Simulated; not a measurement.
# 1T-MnI2 monolayer in a perpendicular field

What dipole does a perpendicular field induce in the 1T-MnI2 monolayer, and does the gap follow? A positive field points along +c.

Calculated with an electronic-structure code; plane-wave DFT, PBE-D3(BJ), built-in PAW.

## (1) The structure

The cell holds 3 atoms: 2 I and 1 Mn. Its edges and angles: a = 3.798 Å, b = 3.798 Å, c = 37.553 Å, α = 90.0°, β = 90.0°, γ = 120.0°. Vacuum lies along c.

## (2) Relaxation

The starting cell is a guess, so the in-plane lattice and the atoms are relaxed first, with the slab cut off from its images along the normal.

Input file input.yaml:

```yaml
crystal:
  lattice:
    - [3.798453, 0.0, 0.0]
    - [-1.8992265, 3.2895567931, 0.0]
    - [0.0, 0.0, 37.5534382949]
  atoms:
    - { symbol: I, position: [0.6666666667, 0.3333333333, 0.456682551] }
    - { symbol: Mn, position: [0.0, 0.0, 0.5], spin: 4.0 }
    - { symbol: I, position: [0.3333333333, 0.6666666667, 0.543317449] }
  periodic: [true, true, false]
magnetization:
  spin_polarized: true
kpoints:
  mp_grid: { grid: [12, 12, 1] }
hamiltonian:
  xc: pbe
  dispersion: d3bj
scf:
  occupations: { method: fermi_dirac, width: 0.05 }
  convergence: { dr2_threshold: 1.0e-09 }
relax:
  f_tol: 0.004
  max_steps: 90
  cell: {}
output:
  write_potential: true
  write_density: true
  volumetric_format: npy
```

Run with:

```sh
$ dft run input.yaml --threads 2 --pin off --max-ram 3072MiB --backend cpu --events-out ev --progress --plain --runs-dir out
```

Numbers of over 12 decimals in the logs are rounded to 6 here.

The program printed:

```text
Warning: relax.cell: scf.convergence.dr2_threshold = 1e-9 eV is looser than the 1.70790666658e-10 eV advised for a relaxation that steers and ends on the stress (1e-10 eV for each atom of the cell: 3, times the square of relax.cell.stress_2d_tol = 0.05 N/m over 13.3 Å (the atoms' height at the walk's start and 5 Å past either face), 3.773e-2 GPa, over a crystal's default 0.05). What an SCF threshold leaves in a stress goes as its square root, and in the free energy as the threshold itself, and one threshold admits the most on a small cell: [figures from the program's tests cut] Set scf.convergence.dr2_threshold to 1.70790666658e-10 eV or tighter. [rest of the remark cut]
Engine: dft, x86_64-unknown-linux-gnu
Pseudopotentials: kind: paw
Pseudopotential: I, paw, valence charge 17, recommended cutoff 420 eV (normal), I.paw
Pseudopotential: Mn, paw, valence charge 15, recommended cutoff 420 eV (normal), Mn.paw
Functional definition: PBE
  parameter kappa = 0.804
  parameter beta = 0.066725
  exchange = pbe_x(kappa = kappa, mu = beta*pi^2/3)
  correlation = pbe_c(beta = beta)
Crystal: 3 atoms, lattice volume = 469.239 Å³
Basis set: ecut = 420 eV, 9197 PW (Γ), exchange–correlation on 54×54×512 points (8 copies of the dense FFT grid, shifted against one another)
Bands: 32, of which v1, the nominal top of the filled ones, is band 25 counted from 1 (24 counted from 0)
Symmetry: 12 space group operations
Space group: P-3m1 (ITA 164), of the structure as read, at distance tolerance 7.8e-5 Å
Magnetic group: BNS 164.85 (UNI 1315), of the structure as read, at distance tolerance 7.8e-5 Å
k-points: 19 of 144
Non-local potential: I, projectors of the file, l = 0: 2, l = 1: 2, l = 2: 2, l = 3: 2
Non-local potential: Mn, projectors of the file, l = 0: 3, l = 1: 2, l = 2: 3, l = 3: 1
PAW form: soft (Blöchl's): semilocal exchange-correlation on the pseudo side does not see the compensation charge
PAW one-centre angular grid: I, 590 points (default); XC on 64 Gauss nodes
PAW one-centre angular grid: Mn, 590 points (default); XC on 64 Gauss nodes
Initial density: superposition of atomic densities (neutral atoms: chi_scale 0, normalization atom)
Starting moments: Σ|m| = 4 μB on 1 of 3 sites
Initial wavefunctions: pseudopotential atomic-orbital guess
Functional: x = pbe(κ = 0.804, μ = 0.219515), c = pbe(β = 0.066725)
iter 1 solved again at ethr=1.53e-3 eV; its pass at ethr=3.10e-3 eV (dr2=7.51e-1 eV) is discarded
SCF iter   1: F=—  HF=-18925.391457 eV  |F-HF|=—  |Δ(HF+E_count)|=         —  Δρ=1.48e-2 (↑1.48e-2 ↓6.25e-3)  dr2=7.57e-1  dr2_m=4.05e-1  M=4.739 μB ∫|m|=4.739 μB  β_m=0.30  ethr=1.53e-3  ⟨swp⟩=1.5  Hψ=11780  notcnv=0
Mixer restart at iter 1: flushing history
preconditioner: auto → LDOS  [metal: Δε(μ)=0.068 eV  Ē_g=9.020 eV  σ=0.050 eV  W_gap=0.33  n_scr=22 (ndim 8)  ℏωp=7.9 eV  f_vac=0.802  D(μ)=1.96/eV (n_scr^D=10)]
spin=Collinear: LDOS preconditioning applied to the charge; magnetization (m = ρ↑ − ρ↓) channel mixes plain (no charge-response kernel on spin).
SCF iter   2: F=—  HF=-18925.743358 eV  |F-HF|=—  |Δ(HF+E_count)|=   3.52e-1  Δρ=1.00e-2 (↑1.00e-2 ↓5.54e-3)  dr2=1.92e-1  dr2_m=2.33e-1  M=4.843 μB ∫|m|=4.843 μB  β_m=0.58  ethr=1.53e-3  ⟨swp⟩=4.1  Hψ=2510  notcnv=0  defer=20
SCF iter   3: F=—  HF=-18926.271083 eV  |F-HF|=—  |Δ(HF+E_count)|=         —  Δρ=2.44e-3 (↑1.19e-3 ↓2.44e-3)  dr2=3.87e-2  dr2_m=3.71e-3  M=4.975 μB ∫|m|=4.975 μB  β_m=0.58  ethr=3.93e-4  ⟨swp⟩=5.0  Hψ=3205  notcnv=0  defer=51
SCF iter   4: F=—  HF=-18926.266769 eV  |F-HF|=—  |Δ(HF+E_count)|=   4.31e-3  Δρ=1.53e-3 (↑1.53e-3 ↓7.67e-4)  dr2=6.15e-3  dr2_m=4.71e-3  M=4.976 μB ∫|m|=4.976 μB  β_m=0.59  ethr=7.89e-5  ⟨swp⟩=3.4  Hψ=2962  notcnv=0  defer=57
SCF iter   5: F=—  HF=-18926.272104 eV  |F-HF|=—  |Δ(HF+E_count)|=   5.33e-3  Δρ=4.26e-4 (↑3.74e-4 ↓4.26e-4)  dr2=7.00e-3  dr2_m=2.65e-4  M=4.976 μB ∫|m|=4.977 μB  β_m=0.51  ethr=1.25e-5  ⟨swp⟩=3.2  Hψ=2855  notcnv=0  defer=58
SCF iter   6: F=—  HF=-18926.271588 eV  |F-HF|=—  |Δ(HF+E_count)|=   5.16e-4  Δρ=1.50e-4 (↑1.50e-4 ↓1.34e-4)  dr2=5.67e-5  dr2_m=7.33e-5  M=4.980 μB ∫|m|=4.980 μB  β_m=0.65  ethr=1.25e-5  ⟨swp⟩=3.6  Hψ=2471  notcnv=0  defer=58
SCF iter   7: F=—  HF=-18926.271638 eV  |F-HF|=—  |Δ(HF+E_count)|=   4.94e-5  Δρ=5.85e-5 (↑5.55e-5 ↓5.85e-5)  dr2=1.46e-5  dr2_m=9.57e-6  M=4.980 μB ∫|m|=4.981 μB  β_m=0.70  ethr=1.16e-7  ⟨swp⟩=3.2  Hψ=2693  notcnv=0  defer=58
SCF iter   8: F=—  HF=-18926.271666 eV  |F-HF|=—  |Δ(HF+E_count)|=   2.85e-5  Δρ=2.37e-5 (↑2.37e-5 ↓1.69e-5)  dr2=1.21e-6  dr2_m=1.47e-6  M=4.980 μB ∫|m|=4.981 μB  β_m=0.70  ethr=2.97e-8  ⟨swp⟩=3.4  Hψ=2771  notcnv=0  defer=58
SCF iter   9: F=—  HF=-18926.271668 eV  |F-HF|=—  |Δ(HF+E_count)|=   1.09e-6  Δρ=8.01e-6 (↑8.01e-6 ↓3.81e-6)  dr2=1.53e-7  dr2_m=1.30e-7  M=4.981 μB ∫|m|=4.981 μB  β_m=0.80  ethr=2.47e-9  ⟨swp⟩=3.1  Hψ=2412  notcnv=0  defer=58
SCF iter  10: F=—  HF=-18926.271668 eV  |F-HF|=—  |Δ(HF+E_count)|=   8.75e-8  Δρ=5.64e-7 (↑4.82e-7 ↓5.64e-7)  dr2=4.51e-9  dr2_m=4.30e-10  M=4.981 μB ∫|m|=4.981 μB  β_m=0.74  ethr=3.11e-10  ⟨swp⟩=3.0  Hψ=2472  notcnv=0  defer=58
SCF iter  11: F=—  HF=-18926.271668 eV  |F-HF|=—  |Δ(HF+E_count)|=   4.69e-8  Δρ=9.56e-8 (↑9.56e-8 ↓8.52e-8)  dr2=4.63e-11  dr2_m=2.23e-11  M=4.981 μB ∫|m|=4.981 μB  β_m=0.81  ethr=9.19e-12  ⟨swp⟩=3.8  Hψ=2688  notcnv=0  defer=58
SCF iter  12: F=-18926.271668 eV  HF=-18926.271668 eV  |F-HF|=5.09e-11  |Δ(HF+E_count)|=   1.02e-9  Δρ=2.78e-8 (↑2.78e-8 ↓2.32e-8)  dr2=6.36e-12  dr2_m=1.96e-12  M=4.981 μB ∫|m|=4.981 μB  ethr=1.00e-12  ⟨swp⟩=8.1  Hψ=7230  notcnv=0
WARN: dispersion: an atom stands within reach of a switch of its C6 between two reference coordination numbers of its element: through that C6 alone, e_disp changes by 0.025 eV or more while the distances to its neighbours run over a stretch of 0.05 Å that contains this geometry (sites counted from 0 in the run's list of atoms or, in a supercell that it derives, in that cell's: here a list of 3) — site 1 (Mn): coordination number 5.768 (about 5.62 to 5.91 with every neighbour 0.05 Å farther or nearer), switch near 5.763 between the references 9.885 (weight 0.59) and 1.641 (weight 0.41), e_disp changing by some 0.16 eV. [rest of the remark cut]
SCF 1 converged in 12 iterations: F = -18926.271668 eV  dr2 = 6.36e-12
  greatest PAW one-centre occupation: 1.004 electrons in one spin orbital (limit 2), on the Mn atom at site 1 (counted from 0), in its partial waves of l = 1
[...]
preconditioner: auto → Resta (q_TF=auto, 1.829 Å⁻¹)  ε∞=1.7  [insulator: Δε(μ)=1.014 eV  Ē_g=8.646 eV  σ=0.050 eV  W_gap=1.00  n_scr=50 (ndim 8)  ℏωp=7.3 eV  f_vac=0.803  D(μ)=0.00/eV (n_scr^D=0)  ε∞_Penn≈1.7  vacuum switching on, ρ_ref=5.4e-3 e/Å³]
spin=Collinear: Resta preconditioning applied to the charge; magnetization (m = ρ↑ − ρ↓) channel mixes plain (no charge-response kernel on spin).
SCF iter   2: F=—  HF=-18926.726372 eV  |F-HF|=—  |Δ(HF+E_count)|=   3.55e-2  Δρ=1.15e-4 (↑1.14e-4 ↓1.15e-4)  dr2=2.42e-5  dr2_m=4.47e-7  M=5.000 μB ∫|m|=5.001 μB  β_m=0.52  ethr=1.62e-7  ⟨swp⟩=4.0  Hψ=2712  notcnv=0  defer=3
SCF iter   3: F=—  HF=-18926.731842 eV  |F-HF|=—  |Δ(HF+E_count)|=   5.47e-3  Δρ=5.97e-5 (↑5.94e-5 ↓5.97e-5)  dr2=4.70e-6  dr2_m=9.38e-8  M=5.000 μB ∫|m|=5.001 μB  β_m=0.61  ethr=4.95e-8  ⟨swp⟩=3.1  Hψ=2138  notcnv=0  defer=9
SCF iter   4: F=—  HF=-18926.734073 eV  |F-HF|=—  |Δ(HF+E_count)|=   2.23e-3  Δρ=2.33e-5 (↑2.33e-5 ↓2.29e-5)  dr2=1.22e-6  dr2_m=5.43e-8  M=5.000 μB ∫|m|=5.001 μB  β_m=0.78  ethr=9.60e-9  ⟨swp⟩=3.2  Hψ=2185  notcnv=0  defer=14
SCF iter   5: F=—  HF=-18926.734594 eV  |F-HF|=—  |Δ(HF+E_count)|=   5.21e-4  Δρ=6.10e-6 (↑6.10e-6 ↓2.07e-6)  dr2=2.21e-7  dr2_m=2.60e-8  M=5.000 μB ∫|m|=5.001 μB  β_m=0.65  ethr=2.50e-9  ⟨swp⟩=3.2  Hψ=2510  notcnv=0  defer=22
SCF iter   6: F=—  HF=-18926.734595 eV  |F-HF|=—  |Δ(HF+E_count)|=   1.26e-6  Δρ=9.43e-7 (↑9.43e-7 ↓7.05e-7)  dr2=1.08e-8  dr2_m=3.01e-10  M=5.000 μB ∫|m|=5.001 μB  β_m=0.69  ethr=4.51e-10  ⟨swp⟩=2.9  Hψ=2415  notcnv=0  defer=27
SCF iter   7: F=—  HF=-18926.734450 eV  |F-HF|=—  |Δ(HF+E_count)|=   1.45e-4  Δρ=7.43e-7 (↑7.43e-7 ↓5.26e-7)  dr2=1.03e-8  dr2_m=7.82e-10  M=5.000 μB ∫|m|=5.001 μB  β_m=0.83  ethr=2.21e-11  ⟨swp⟩=4.4  Hψ=3049  notcnv=0  defer=39
SCF iter   8: F=—  HF=-18926.734450 eV  |F-HF|=—  |Δ(HF+E_count)|=   1.75e-7  Δρ=3.91e-7 (↑3.91e-7 ↓2.86e-7)  dr2=3.19e-9  dr2_m=2.42e-10  M=5.000 μB ∫|m|=5.001 μB  β_m=0.91  ethr=2.09e-11  ⟨swp⟩=2.4  Hψ=1636  notcnv=0  defer=39
iter 9 met the thresholds in force, and the SCF goes on: an eigenvalue changes by 3.76 meV, over its tolerance of 0.05 meV (output.eigenvalues, Limitations)
SCF iter   9: F=-18926.734450 eV  HF=-18926.734450 eV  |F-HF|=2.39e-9  |Δ(HF+E_count)|=   1.90e-8  Δρ=1.18e-7 (↑1.18e-7 ↓8.77e-8)  dr2=2.27e-10  dr2_m=2.59e-11  M=5.000 μB ∫|m|=5.001 μB  β_m=0.96  ethr=2.04e-12  ⟨swp⟩=20.5  Hψ=9399  notcnv=0
iter 10 met the thresholds in force, and the SCF goes on: an eigenvalue changes by 0.11 meV, over its tolerance of 0.05 meV (output.eigenvalues, Limitations)
SCF iter  10: F=-18926.734450 eV  HF=-18926.734450 eV  |F-HF|=8.00e-11  |Δ(HF+E_count)|=   2.35e-9  Δρ=2.62e-8 (↑2.08e-8 ↓2.62e-8)  dr2=1.18e-11  dr2_m=6.22e-13  M=5.000 μB ∫|m|=5.001 μB  β_m=1.00  ethr=1.00e-12  ⟨swp⟩=7.1  Hψ=6211  notcnv=0
Mixer restart at iter 10: flushing history
SCF iter  11: F=-18926.734450 eV  HF=-18926.734450 eV  |F-HF|=2.55e-11  |Δ(HF+E_count)|=  1.09e-11  Δρ=2.48e-8 (↑2.48e-8 ↓9.15e-9)  dr2=3.82e-12  dr2_m=4.45e-13  M=5.000 μB ∫|m|=5.001 μB  ethr=1.00e-12  ⟨swp⟩=7.1  Hψ=5833  notcnv=0
SCF 8 converged in 11 iterations: F = -18926.734450 eV  dr2 = 3.82e-12
relax step   8: F+E_penalty+E_count = -18926.73445024 eV  Δ(F+E_penalty+E_count) = -2.717e-3 eV  max|allowed force component| = 1.115e-3 eV/Å  Δτ_max = 0.0000 Å  P = +0.026 N/m  Ω = 540.681 Å³  fix = [c, alpha, beta]  reactions: c +0.000 N/m  stress off target by 2.61e-2 N/m on what of the cell is left free  SCF on the basis re-selected at this cell (its energy is not comparable with the rows above)  (11 SCF iters)
basis re-selected at this cell: Δ(F+E_penalty+E_count) = -2.717e-3 eV, ΔP = +0.029 N/m vs the last step (what re-selecting the basis moved, of the pressure what is left beyond the Pulay correction that the steps carried, after the strain that the cell walked since its last selection, with what the two solves' SCF thresholds leave and, on support functions, any second-order correction that the steps lacked; it is no measure of the basis error at this ecutwfc). The dense FFT grid was sized anew with the basis: this SCF ran on 30×30×256 points, the steps before it on 27×27×256, so part of this shift can come from that change (see relax.cell in the input reference). [rest of the remark cut]
WARN: The output density's exchange-correlation potential varies sharply where the density is thin. Do not read a vacuum level from v_tot or v_xc, or from such a field of the output density. On a cell that repeats whose density bears no net charge and no dipole along the vacuum's axis use v_es (v_loc + v_h of the components); under efield.dipole_correction with no amplitude use v_es + v_field, which holds any externa [...]
SCF converged after 11 iterations
an eigenvalue changed by more than its tolerance at an iteration that met the thresholds in force, so the SCF went on 2 times, its first undamped step at iteration 10: the last check found none over its tolerance
Magnetization: 5.0000 μB (27.0000 up, 22.0000 down)
Absolute magnetization: 5.0008 μB (∫|ρ↑−ρ↓|, with the PAW one-centre terms)
Spin contamination: 0.0102 ħ² per cell (⟨S²⟩ above its minimum at these occupations)
Per-site moments (μB) at R_I (Å): [(0.107803, 1.189606), (4.435069, 1.189606), (0.107803, 1.189606)]
Free energy (F): -18926.734450 eV
Harris-Foulkes:  -18926.734450 eV  (|F-HF|=2.55e-11)
Internal energy: -18926.734448 eV  (E = F + TS)
E sigma→0 (E₀):  -18926.734449 eV
Entropy (-TS):   -0.000003 eV (-0.001 meV/atom)
Fermi energy:    -4.814096 eV
--- Per-component energies (eV) ---
  E_band       = -1692.425195
  E_kinetic    = 676.068076
  E_local      = -122243.040387  (includes V_loc(G=0)·N_el)
  E_nonlocal   = 72.423703
  E_hartree    = 60672.108359
  E_xc         = -365.982540
  E_vxc        = -397.522055  (∫ρ·V_xc dr)
  E_paw        = -10940.892122  (= ΣΔE_a)
  E_vpaw       = -1144.571385  (= ΣTr[D̂ρ^β])
  E_aug_tail   = -0.000008  (compensation charges beyond the density's cutoff)
  E_ewald      = 53203.367275
  E_disp       = -0.786803  (pairwise vdW)
  E_smearing   = -0.000003  (= −TS)
  E_closure    = 0.000000  (closes the sum)
  Σ components = -18926.734450   (vs F -18926.734450, Δ=0.00e0)
--- Forces (eV/Å), atoms counted from 1 ---
  atom   1  I      0.00000000    -0.00000000    -0.00111504
  atom   2  Mn     0.00000000    -0.00000000     0.00000000
  atom   3  I      0.00000000     0.00000000     0.00111504
  max |Σ_I F_I| component: 1.16e-18 eV/Å
--- 2D stress c σ (N/m, compression-positive) ---
        0.026119      -0.000000      -0.000000
       -0.000000       0.026119      -0.000000
       -0.000000      -0.000000       0.000000
  P = ½ c Tr σ = 0.0261 N/m
--- Band table (eV; the first three rows and the last of 38) ---
  k-point 0 ↑: bands = [... 21 lower, -7.6492, -7.1484, -6.3086, -6.3086, -5.3076, -5.3076, -2.1334, -1.2607, ... 3 higher]
  k-point 1 ↑: bands = [... 21 lower, -7.7061, -7.0782, -6.5364, -6.3615, -5.5625, -5.3453, -1.8812, -0.9207, ... 3 higher]
  k-point 2 ↑: bands = [... 21 lower, -7.8161, -6.9857, -6.9264, -6.5234, -6.0219, -5.4221, -1.4486, -0.7106, ... 3 higher]
  k-point 18 ↓: bands = [... 21 lower, -7.4494, -3.7458, -3.5724, -3.5724, -3.0986, -3.0986, -0.7871, 0.7291, ... 3 higher]
  the weakly bound empty levels are not read free of the cell's end (no_gap_told)
--- Relaxed structure (7 steps of the walk, 7 accepted, 1 SCFs on fresh bases) ---
  F+E_penalty+E_count = -18926.73445024 eV   max|allowed force component| = 1.115e-3 eV/Å   (the final SCF, on the basis selected at the relaxed cell)
  cell:  # Å, volume = 540.6813 Å³
    - [4.077374, 0.0, 0]
    - [-2.038687, 3.531109, 0]
    - [0, 0, 37.5534382949]
  atoms:
    - { symbol: I, position: [0.666667, 0.333333, 0.455639] }
    - { symbol: Mn, position: [0, 0, 0.5] }
    - { symbol: I, position: [0.333333, 0.666667, 0.544361] }
```

The job ended after 2.2 min (2 threads of Intel Xeon Platinum 8488C (Sapphire Rapids), shared host; peak memory 1.1 GiB; 4.2 min of CPU time).

Step by step:

```csv
step,energy less that of the first step (eV),largest force component (eV/Å),volume (Å³)
1,0.0000,3.0271,469.24
2,-0.3037,0.3563,482.56
3,-0.4441,0.0922,520.04
4,-0.4536,0.1368,530.62
5,-0.4590,0.0742,538.64
6,-0.4600,0.0174,541.06
7,-0.4601,0.0014,540.68
8*,-0.4628,0.0011,540.68
```

Relaxation steps marked * repeat the geometry before them on a plane-wave basis chosen anew for their cell, so energy and pressure can jump there.

The run keeps the 12 symmetry operations that it works with, so distortions that break them were not tested.

```csv
cell as run,before,after,change
a (Å),3.798,4.077,+7.3 %
b (Å),3.798,4.077,+7.3 %
```

The atoms that moved most (Å, along periodic axes as changes of fractional coordinates times the final cell, across vacuum about the mean position):

```csv
atom,dx,dy,dz,length
I1,0.000,0.000,-0.039,0.039
I3,0.000,0.000,0.039,0.039
```

The relaxed structure:

```xyz
3
Lattice="4.0774 0.0000 0.0000 -2.0387 3.5311 0.0000 0.0000 0.0000 37.5534" Properties=species:S:1:pos:R:3
I     2.0387    1.1770   17.1108
Mn    0.0000    0.0000   18.7767
I     0.0000    2.3541   20.4426
```

This step gave:

| Item | Value |
| --- | --- |
| total moment | 5.000 μB |
| site moments | 0.1078, 4.435, 0.1078 μB |

Site moment by atom:

```csv
atom,site moment (μB)
I1,0.11
Mn2,4.44
I3,0.11
```

The lattice constant a goes from 3.798 to 4.077 Å.

(Continued in part 2 of 2.)

[Logs are printed without paths, hosts, clocks, repeated set-up lines and the standing remarks that a program may print on its own settings, such as how far it seeks lower states.]

[Hosts, paths, dates, database ids (printed as entryN), source tags and the programs' standing remarks are cut or masked in the printed files.]

[Maps of the electrostatic potential energy from the program leave out the sawtooth potential of an applied field or a dipole correction, so their vacuum need not be flat; planar profiles and work functions include it.]
